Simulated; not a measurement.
# Electron–phonon scattering in SrZnAg in the AlB2 type

How good a conductor is SrZnAg in the AlB2 type when only phonons scatter, and how much computing does the answer need?

Main program and level: unnamed code; DFT PBE, scalar-relativistic, plane waves, PAW; PAW set soft_1.

This is a report of a sequence of runs, with most program output left out.

The structure was built from a prototype and need not be the compound's stable phase.

### Step 1. The structure

It takes space group P-6m2 (No. 187, hexagonal). The conventional cell has a = 4.598 Å, b = 4.598 Å, c = 4.828 Å, α = 90.00°, β = 90.00°, γ = 120.00°. Nearest to Sr lie 6 Zn at 3.59 Å and 6 Ag at 3.59 Å. Zn has 3 Ag at 2.65 Å and 6 Sr at 3.59 Å nearest. Nearest to Ag lie 3 Zn at 2.65 Å and 6 Sr at 3.59 Å. Farther neighbours are not listed.

### Step 2. Relaxing cell and atoms

The structure is brought to rest under this functional.

input.yaml

```yaml
crystal:
  lattice:
    - [4.59843, 0.0, 0.0]
    - [-2.29921, 3.98235, 0.0]
    - [0.0, 0.0, 4.82835]
  atoms:
    - { symbol: Sr, position: [0.0, 0.0, 0.0] }
    - { symbol: Zn, position: [0.33333333, 0.66666667, 0.5] }
    - { symbol: Ag, position: [0.66666667, 0.33333333, 0.5] }
kpoints:
  mp_grid: { grid: [9, 9, 6] }
hamiltonian:
  xc: pbe
  pseudopotentials: { kind: paw, paw: { folder: soft_1 } }
scf:
  occupations: { method: gaussian, width: 0.1 }
output:
  forces: true
  stress: true
  eigenvalues: true
relax:
  adjacent_minimum: "off"
  f_tol: 0.005
  max_steps: 80
  cell: { stress_tol: 0.05 }
```

The run is started by

```sh
$ dft run input.yaml --threads 4 --pin off --max-ram 12288MiB --backend cpu --events-out ev --progress --plain --runs-dir out
```

It took 30 s on 4 threads of Arm Neoverse V1, shared host; peak memory 0.51 GiB; 1.9 min of CPU time.

Step by step:

```
step  energy less that of the first step (eV)  largest force component (eV/Å)  pressure (GPa)  volume (Å³)
   1                                   0.0000                          0.0000           -2.17        88.42
   2                                  -0.0600                          0.0000           -0.71        83.68
   3                                  -0.0871                          0.0000            0.57        79.90
   4                                  -0.1080                          0.0000            1.17        77.50
   5                                  -0.1145                          0.0000            0.37        79.04
   6                                  -0.1153                          0.0000            0.03        79.65
  7*                                  -0.1137                          0.0000            0.01        79.65
```

Relaxation steps marked * repeat the geometry before them on a plane-wave basis chosen anew for their cell, so energy and pressure can jump there.

Forces are held to the 12 operations that the run works with; a distortion that breaks them can't arise in this run.

```
     cell as run  before  after   change
           a (Å)   4.598  4.664   +1.4 %
           b (Å)   4.598  4.664   +1.4 %
           c (Å)   4.828  4.228  -12.4 %
volume (Å³/atom)   29.47  26.55   -9.9 %
```

The relaxed structure:

```cif
data_structure
_symmetry_space_group_name_H-M 'P 1'
_symmetry_Int_Tables_number 1
_cell_length_a 4.6642
_cell_length_b 4.6642
_cell_length_c 4.2279
_cell_angle_alpha 90.000
_cell_angle_beta 90.000
_cell_angle_gamma 120.000
_cell_volume 79.65
loop_
_atom_site_label
_atom_site_type_symbol
_atom_site_fract_x
_atom_site_fract_y
_atom_site_fract_z
_atom_site_occupancy
Sr1 Sr 0.00000 0.00000 0.00000 1
Zn2 Zn 0.33333 0.66667 0.50000 1
Ag3 Ag 0.66667 0.33333 0.50000 1
```

This step gave:

* pressure: 0.005882 GPa
* volume per atom: 26.55 Å³/atom
* metallic on mesh: yes
* gap on the k-mesh: 0 eV

The largest force is now zero by symmetry and the largest stress component 0.047 GPa.

### Step 3. Relaxation

The cell moved far, so the relaxation is started again from the new cell to confirm it.

input.yaml, the sections that differ from step 2:

```yaml
crystal:
  lattice:
    - [4.6641539337, -2.928e-06, 0.0]
    - [-2.3320744311, 4.0392772578, 0.0]
    - [0.0, 0.0, 4.2278858466]
  atoms:
    - { symbol: Sr, position: [0.0, 0.0, 0.0] }
    - { symbol: Zn, position: [0.3333333333, 0.6666666667, 0.5] }
    - { symbol: Ag, position: [0.6666666667, 0.3333333333, 0.5] }
kpoints:
  mp_grid: { grid: [9, 9, 8] }
# hamiltonian, scf, output, relax: as in step 2
```

Run time: 28 s. Hardware: 4 threads; peak memory 0.5 GiB.

Step by step:

```
step  energy less that of the first step (eV)  largest force component (eV/Å)  pressure (GPa)  volume (Å³)
   1                                   0.0000                          0.0000            0.04        79.65
   2                                  -0.0020                          0.0000            0.02        79.87
   3                                  -0.0030                          0.0000            0.07        80.34
   4                                  -0.0036                          0.0000           -0.07        80.39
   5                                  -0.0037                          0.0000            0.00        80.27
   6                                  -0.0038                          0.0000            0.00        80.27
```

The log counts 1 steps on a newly chosen plane-wave basis, not all of them marked here; energy and pressure can jump at such steps.

```
conventional cell, symmetrised  before  after  change
                         a (Å)   4.664  4.628  -0.8 %
                         b (Å)   4.664  4.628  -0.8 %
                         c (Å)   4.228  4.327  +2.4 %
              volume (Å³/atom)   26.55  26.76  +0.8 %
```

The relaxed structure:

```xyz
3
Lattice="4.6281 0.0000 0.0000 -2.3140 4.0081 0.0000 0.0000 0.0000 4.3274" Properties=species:S:1:pos:R:3 pbc="T T T"
Sr    0.0000    0.0000    0.0000
Zn    0.0000    2.6720    2.1637
Ag    2.3141    1.3360    2.1637
```

This step gave:

```yaml
pressure: 0.001456 GPa
volume_per_atom: 26.76 Å³/atom
```

The largest force is now zero by symmetry and the largest stress component 0.0016 GPa.

### Step 4. Relaxing tightly for phonons

No force is left; the cell is relaxed once more with another smearing and tight thresholds.

input.yaml, the sections that differ from step 3:

```yaml
crystal:
  lattice:
    - [4.6280998129, -2.9054e-06, 0.0]
    - [-2.3140473903, 4.0080534619, 0.0]
    - [0.0, 0.0, 4.3273641207]
  atoms:
    - { symbol: Sr, position: [0.0, 0.0, 0.0] }
    - { symbol: Zn, position: [0.3333333333, 0.6666666667, 0.5] }
    - { symbol: Ag, position: [0.6666666667, 0.3333333333, 0.5] }
kpoints:
  mp_grid: { grid: [6, 6, 6] }
scf:
  occupations: { method: methfessel_paxton, width: 0.2 }
relax:
  adjacent_minimum: "off"
  f_tol: 0.001
  max_steps: 60
  cell: { stress_tol: 0.01 }
# hamiltonian, output: as in step 3
```

Run time: 13 s. Hardware: 4 threads; peak memory 0.46 GiB; 49 s of CPU time.

Step by step:

```
step  energy less that of the first step (eV)  largest force component (eV/Å)  pressure (GPa)  volume (Å³)
   1                                   0.0000                          0.0000           -0.07        80.27
   2                                  -0.0071                          0.0000           -0.04        79.82
   3                                  -0.0082                          0.0000            0.02        79.48
   4                                  -0.0082                          0.0000           -0.02        79.56
   5                                  -0.0082                          0.0000            0.00        79.53
   6                                  -0.0081                          0.0000            0.00        79.53
```

The log counts 1 steps on a newly chosen plane-wave basis, not all of them marked here; energy and pressure can jump at such steps.

```
conventional cell, symmetrised  before  after  change
                         a (Å)   4.628  4.668  +0.9 %
                         b (Å)   4.628  4.668  +0.9 %
                         c (Å)   4.327  4.215  -2.6 %
              volume (Å³/atom)   26.76  26.51  -0.9 %
```

Final coordinates:

```xyz
3
Lattice="4.6677 0.0000 0.0000 -2.3338 4.0423 0.0000 0.0000 0.0000 4.2148" Properties=species:S:1:pos:R:3 pbc="T T T"
Sr    0.0000    0.0000    0.0000
Zn    0.0000    2.6949    2.1074
Ag    2.3339    1.3474    2.1074
```

Numbers from this step:

* pressure: -0.002756 GPa
* volume per atom: 26.51 Å³/atom

The largest force is now zero by symmetry and the largest stress component 0.0035 GPa, small enough for phonons.

### Step 5. Phonons by linear response: q 2×2×2, k 4×4×4

Before any scattering is computed, the phonons show whether the structure is a minimum.

input.yaml

```yaml
crystal:
  lattice:
    - [4.6677008604, -2.9303e-06, 0.0]
    - [-2.3338478925, 4.0423489875, 0.0]
    - [0.0, 0.0, 4.2148242757]
  atoms:
    - { symbol: Sr, position: [0.0, 0.0, 0.0] }
    - { symbol: Zn, position: [0.3333333333, 0.6666666667, 0.5] }
    - { symbol: Ag, position: [0.6666666667, 0.3333333333, 0.5] }
kpoints:
  mp_grid: { grid: [4, 4, 4] }
hamiltonian:
  xc: pbe
  pseudopotentials: { kind: paw, paw: { folder: soft_1 } }
scf:
  occupations: { method: methfessel_paxton, width: 0.2 }
output:
  eigenvalues: true
phonons:
  method: dfpt
  qmesh: [2, 2, 2]
  temperatures: { t_max: 1000, t_step: 50 }
  qpath:
    path:
      - [[0.0, 0.0, 0.0], [0.5, 0.0, 0.0], [0.33333333, 0.33333333, 0.0], [0.0, 0.0, 0.0], [0.0, 0.0, 0.5], [0.5, 0.0, 0.5], [0.33333333, 0.33333333, 0.5], [0.0, 0.0, 0.5]]
      - [[0.5, 0.0, 0.5], [0.5, 0.0, 0.0]]
      - [[0.33333333, 0.33333333, 0.5], [0.33333333, 0.33333333, 0.0]]
    npoints: 10
```

It took 55 s on 4 threads; peak memory 0.6 GiB; 3.5 min of CPU time.

This step gave:

- share of imaginary modes in the plain interpolation between solved wavevectors: 0.0064
- highest frequency, solved or plainly interpolated: 155.6 cm⁻¹

Solved on the 2×2×2 mesh alone; all other wavevectors are interpolated. Phonon branches along the path, in cm⁻¹:

```
    point  branch 1  branch 2  branch 3  branch 4  branch 5  branch 6  branch 7  branch 8  branch 9
        Γ         0         0         0        83        99        99       109       136       136
  halfway        36        39        60        77        88        90       102       134       144
        M        55        66        71        73        78        92        95       122       150
  halfway        56        64        72        72        76        90       100       126       146
        K        57        63        73        73        75        87       106       130       142
  halfway        41        43        69        75        86        87       100       134       144
        Γ         0         0         0        83        99        99       109       136       136
  halfway        38        38        39        78        93        93       113       136       136
        A        48        62        62        71        82        82       121       137       137
  halfway        23        64        71        71        87        93       114       139       142
        L       -24        67        70        89        91        97       101       143       147
  halfway         6        61        67        92        95        99       101       135       153
        H        36        45        67        97        98        98       101       130       156
  halfway        20        65        68        74        90        95       113       136       146
        A        48        62        62        71        82        82       121       137       137
jump to L       -24        67        70        89        91        97       101       143       147
  halfway        37        67        67        82        87        93        99       133       148
        M        55        66        71        73        78        92        95       122       150
jump to H        36        45        67        97        98        98       101       130       156
  halfway        45        57        65        87        87        92       106       130       149
        K        57        63        73        73        75        87       106       130       142
```

Lowest modes at the softest wavevector of the mesh. The modes at q = (0.500, 0.500, 0.500) (shares of kinetic energy by element, %) (negative means imaginary):

```
mode  frequency (cm⁻¹)  Sr %  Zn %  Ag %
   1             -24.5    18    34    48
   2              67.3     0    29    71
   3              70.0     1    52    47
   4              89.4    24     0    76
   5              91.4   100     0     0
   6              97.1    49    37    14
```

Displacements in mode 1 (-24.5 cm⁻¹), the largest set to 1, in the home cell:
```
Sr1 -0.55  0.32  0.00
Zn2  0.00  0.00  1.00
Ag3  0.00  0.00 -0.92
```

Displacements in mode 5 (91.4 cm⁻¹), the largest set to 1, in the home cell:
```
Sr1 0.58 1.00 0.00
Zn2 0.00 0.00 0.00
Ag3 0.00 0.00 0.00
```

Among the solved wavevectors the lowest mode, translations apart, is -24.5 cm⁻¹, imaginary.

### Step 6. Lattice stability: q 3×3×2, k 6×6×6

An imaginary mode on so few k-points may come from the sampling, so the phonons are repeated with another q and k mesh.

Edit input.yaml of step 5 so:

```diff
@@ -10,3 +10,3 @@
 kpoints:
-  mp_grid: { grid: [4, 4, 4] }
+  mp_grid: { grid: [6, 6, 6] }
 hamiltonian:
@@ -20,3 +20,3 @@
   method: dfpt
-  qmesh: [2, 2, 2]
+  qmesh: [3, 3, 2]
   temperatures: { t_max: 1000, t_step: 50 }
```

Run time: 4.2 min. Hardware: 4 threads; peak memory 1 GiB.

This step gave:

```
zero point energy                                                              : 0.05166 eV/cell
share of imaginary modes in the plain interpolation between solved wavevectors : 0
highest frequency, solved or plainly interpolated                              : 155.9 cm⁻¹
Debye temperature (second moment)                                              : 183 K
```

Solved on the 3×3×2 mesh alone; all other wavevectors are interpolated. The phonon branches at the labelled points (cm⁻¹):

```
    point  branch 1  branch 2  branch 3  branch 4  branch 5  branch 6  branch 7  branch 8  branch 9
        Γ         0         0         0        86       100       100       114       146       146
  halfway        35        38        69        82        93        94       108       140       147
        M        62        67        75        77        86       100       103       134       150
  halfway        63        68        75        80        84        98       105       136       150
        K        65        72        74        81        86        93       108       138       150
  halfway        41        43        78        81        91        92       106       140       147
        Γ         0         0         0        86       100       100       114       146       146
  halfway        37        37        48        83        93        93       118       147       147
        A        60        60        63        80        81        81       125       148       148
  halfway        39        64        70        74        87       101       115       143       146
        L        23        67        68        88        89        99       106       142       145
  halfway        30        60        70        90        92       100       102       132       153
        H        42        47        72        94        96        97       102       126       156
  halfway        36        66        71        73        89       102       113       139       149
        A        60        60        63        80        81        81       125       148       148
jump to L        23        67        68        88        89        99       106       142       145
  halfway        48        67        70        82        90        98       105       138       148
        M        62        67        75        77        86       100       103       134       150
jump to H        42        47        72        94        96        97       102       126       156
  halfway        53        62        72        88        88        98       106       133       153
        K        65        72        74        81        86        93       108       138       150
```

Lowest modes at the softest wavevector of the mesh. Modes at q = (-0.333, 0.000, 0.500), with each element's share of the kinetic energy:

```
mode  frequency (cm⁻¹)  Sr %  Zn %  Ag %
   1              31.1    26    27    46
   2              65.4     0    29    71
   3              70.8     2    53    45
   4              76.7    19    22    59
   5              88.3   100     0     0
   6             104.1    71    20     9
```

Displacements in mode 1 (31.1 cm⁻¹), the largest set to 1, in the home cell (x, y, z of the real part, then of the imaginary part):
```
Sr1  0.67  0.39  0.00 -0.27 -0.16  0.00
Zn2  0.00  0.00  0.95  0.00  0.00  0.25
Ag3  0.00  0.00  1.00  0.00  0.00  0.00
```

Displacements in mode 2 (65.4 cm⁻¹), the largest set to 1, in the home cell:
```
Sr1  0.00  0.00  0.00
Zn2 -0.48  0.83  0.00
Ag3 -0.58  1.00  0.00
```

Among the solved wavevectors the lowest mode, translations apart, is 31.1 cm⁻¹, so these are real on this k mesh. This mesh lacks the wavevector at which the coarser one was unstable.

### Step 7. Resistivity: q 3×3×2, k 6×6×6, scattering 8×8×8

Phonons, couplings and the Boltzmann equation in one run.

Edit input.yaml of step 6 so:

```diff
@@ -28 +28,5 @@
     npoints: 10
+  electrical_resistivity:
+    mesh: [8, 8, 8]
+    temperatures: [20.0, 50.0, 77.0, 100.0, 150.0, 200.0, 300.0, 400.0, 600.0, 800.0]
+  superconductivity: { mesh: [8, 8, 8] }
```

Wall time 7.9 min (4 threads); peak memory 2.9 GiB.

Numbers from this step:

```yaml
resistivity_at_300_k: 17.97 μΩ cm, mean of the axes
coupling_constant_lambda: 0.449
density_of_states_at_the_fermi_level: 0.995 states/eV a spin and cell
log_mean_phonon_energy_omega_log: 8.258 meV
transport_coupling_constant_lambda_tr: 0.4668, 0.4668, 0.4727 (xx, yy, zz)
drude_plasma_energy: 6.005, 6.005, 4.497 eV (xx, yy, zz)
resistivity_times_mean_free_path: 11.64, 11.64, 16.13 × 10⁻¹⁶ Ω m² (xx, yy, zz)
second_moment_phonon_energy_omega: 10.15 meV
```

Phonon-limited, linearised Boltzmann equation on a 8x8x8 mesh. Table of resistivity by temperature; values in μΩ cm:

```
temperature (K)  along x  along z
             20    0.164    0.355
             50     1.54     2.95
             77     3.04     5.75
            100     4.27     8.05
            150     6.74     12.8
            200     9.10     17.4
            300     13.7     26.5
            400     18.2     35.5
            600     27.0     53.4
            800     35.8     71.0
```

The run reports squared frequencies that differ by up to 26 % between the solve mesh and the fine mesh. Some states were left unconverged by the eigensolver. By its own test the run is not converged in the mesh. λ = 0.449 and 18.0 μΩ cm at 300 K. The run's own test puts 13 % between its two finest meshes on the component of the resistivity at 300 K that moves most, so it is not converged. By the run's own test λ moves by 8 % between its two finest scattering meshes. A coarser mesh gave an imaginary mode at a wavevector that this mesh lacks.

(Part 1 of 2 ends here.)

[Logs are printed without paths, hosts, clocks, repeated set-up lines and the standing remarks that a program may print on its own settings, such as how far it seeks lower states.]

[Hosts, paths, dates, database ids (printed as entryN), source tags and the programs' standing remarks are cut or masked in the printed files.]
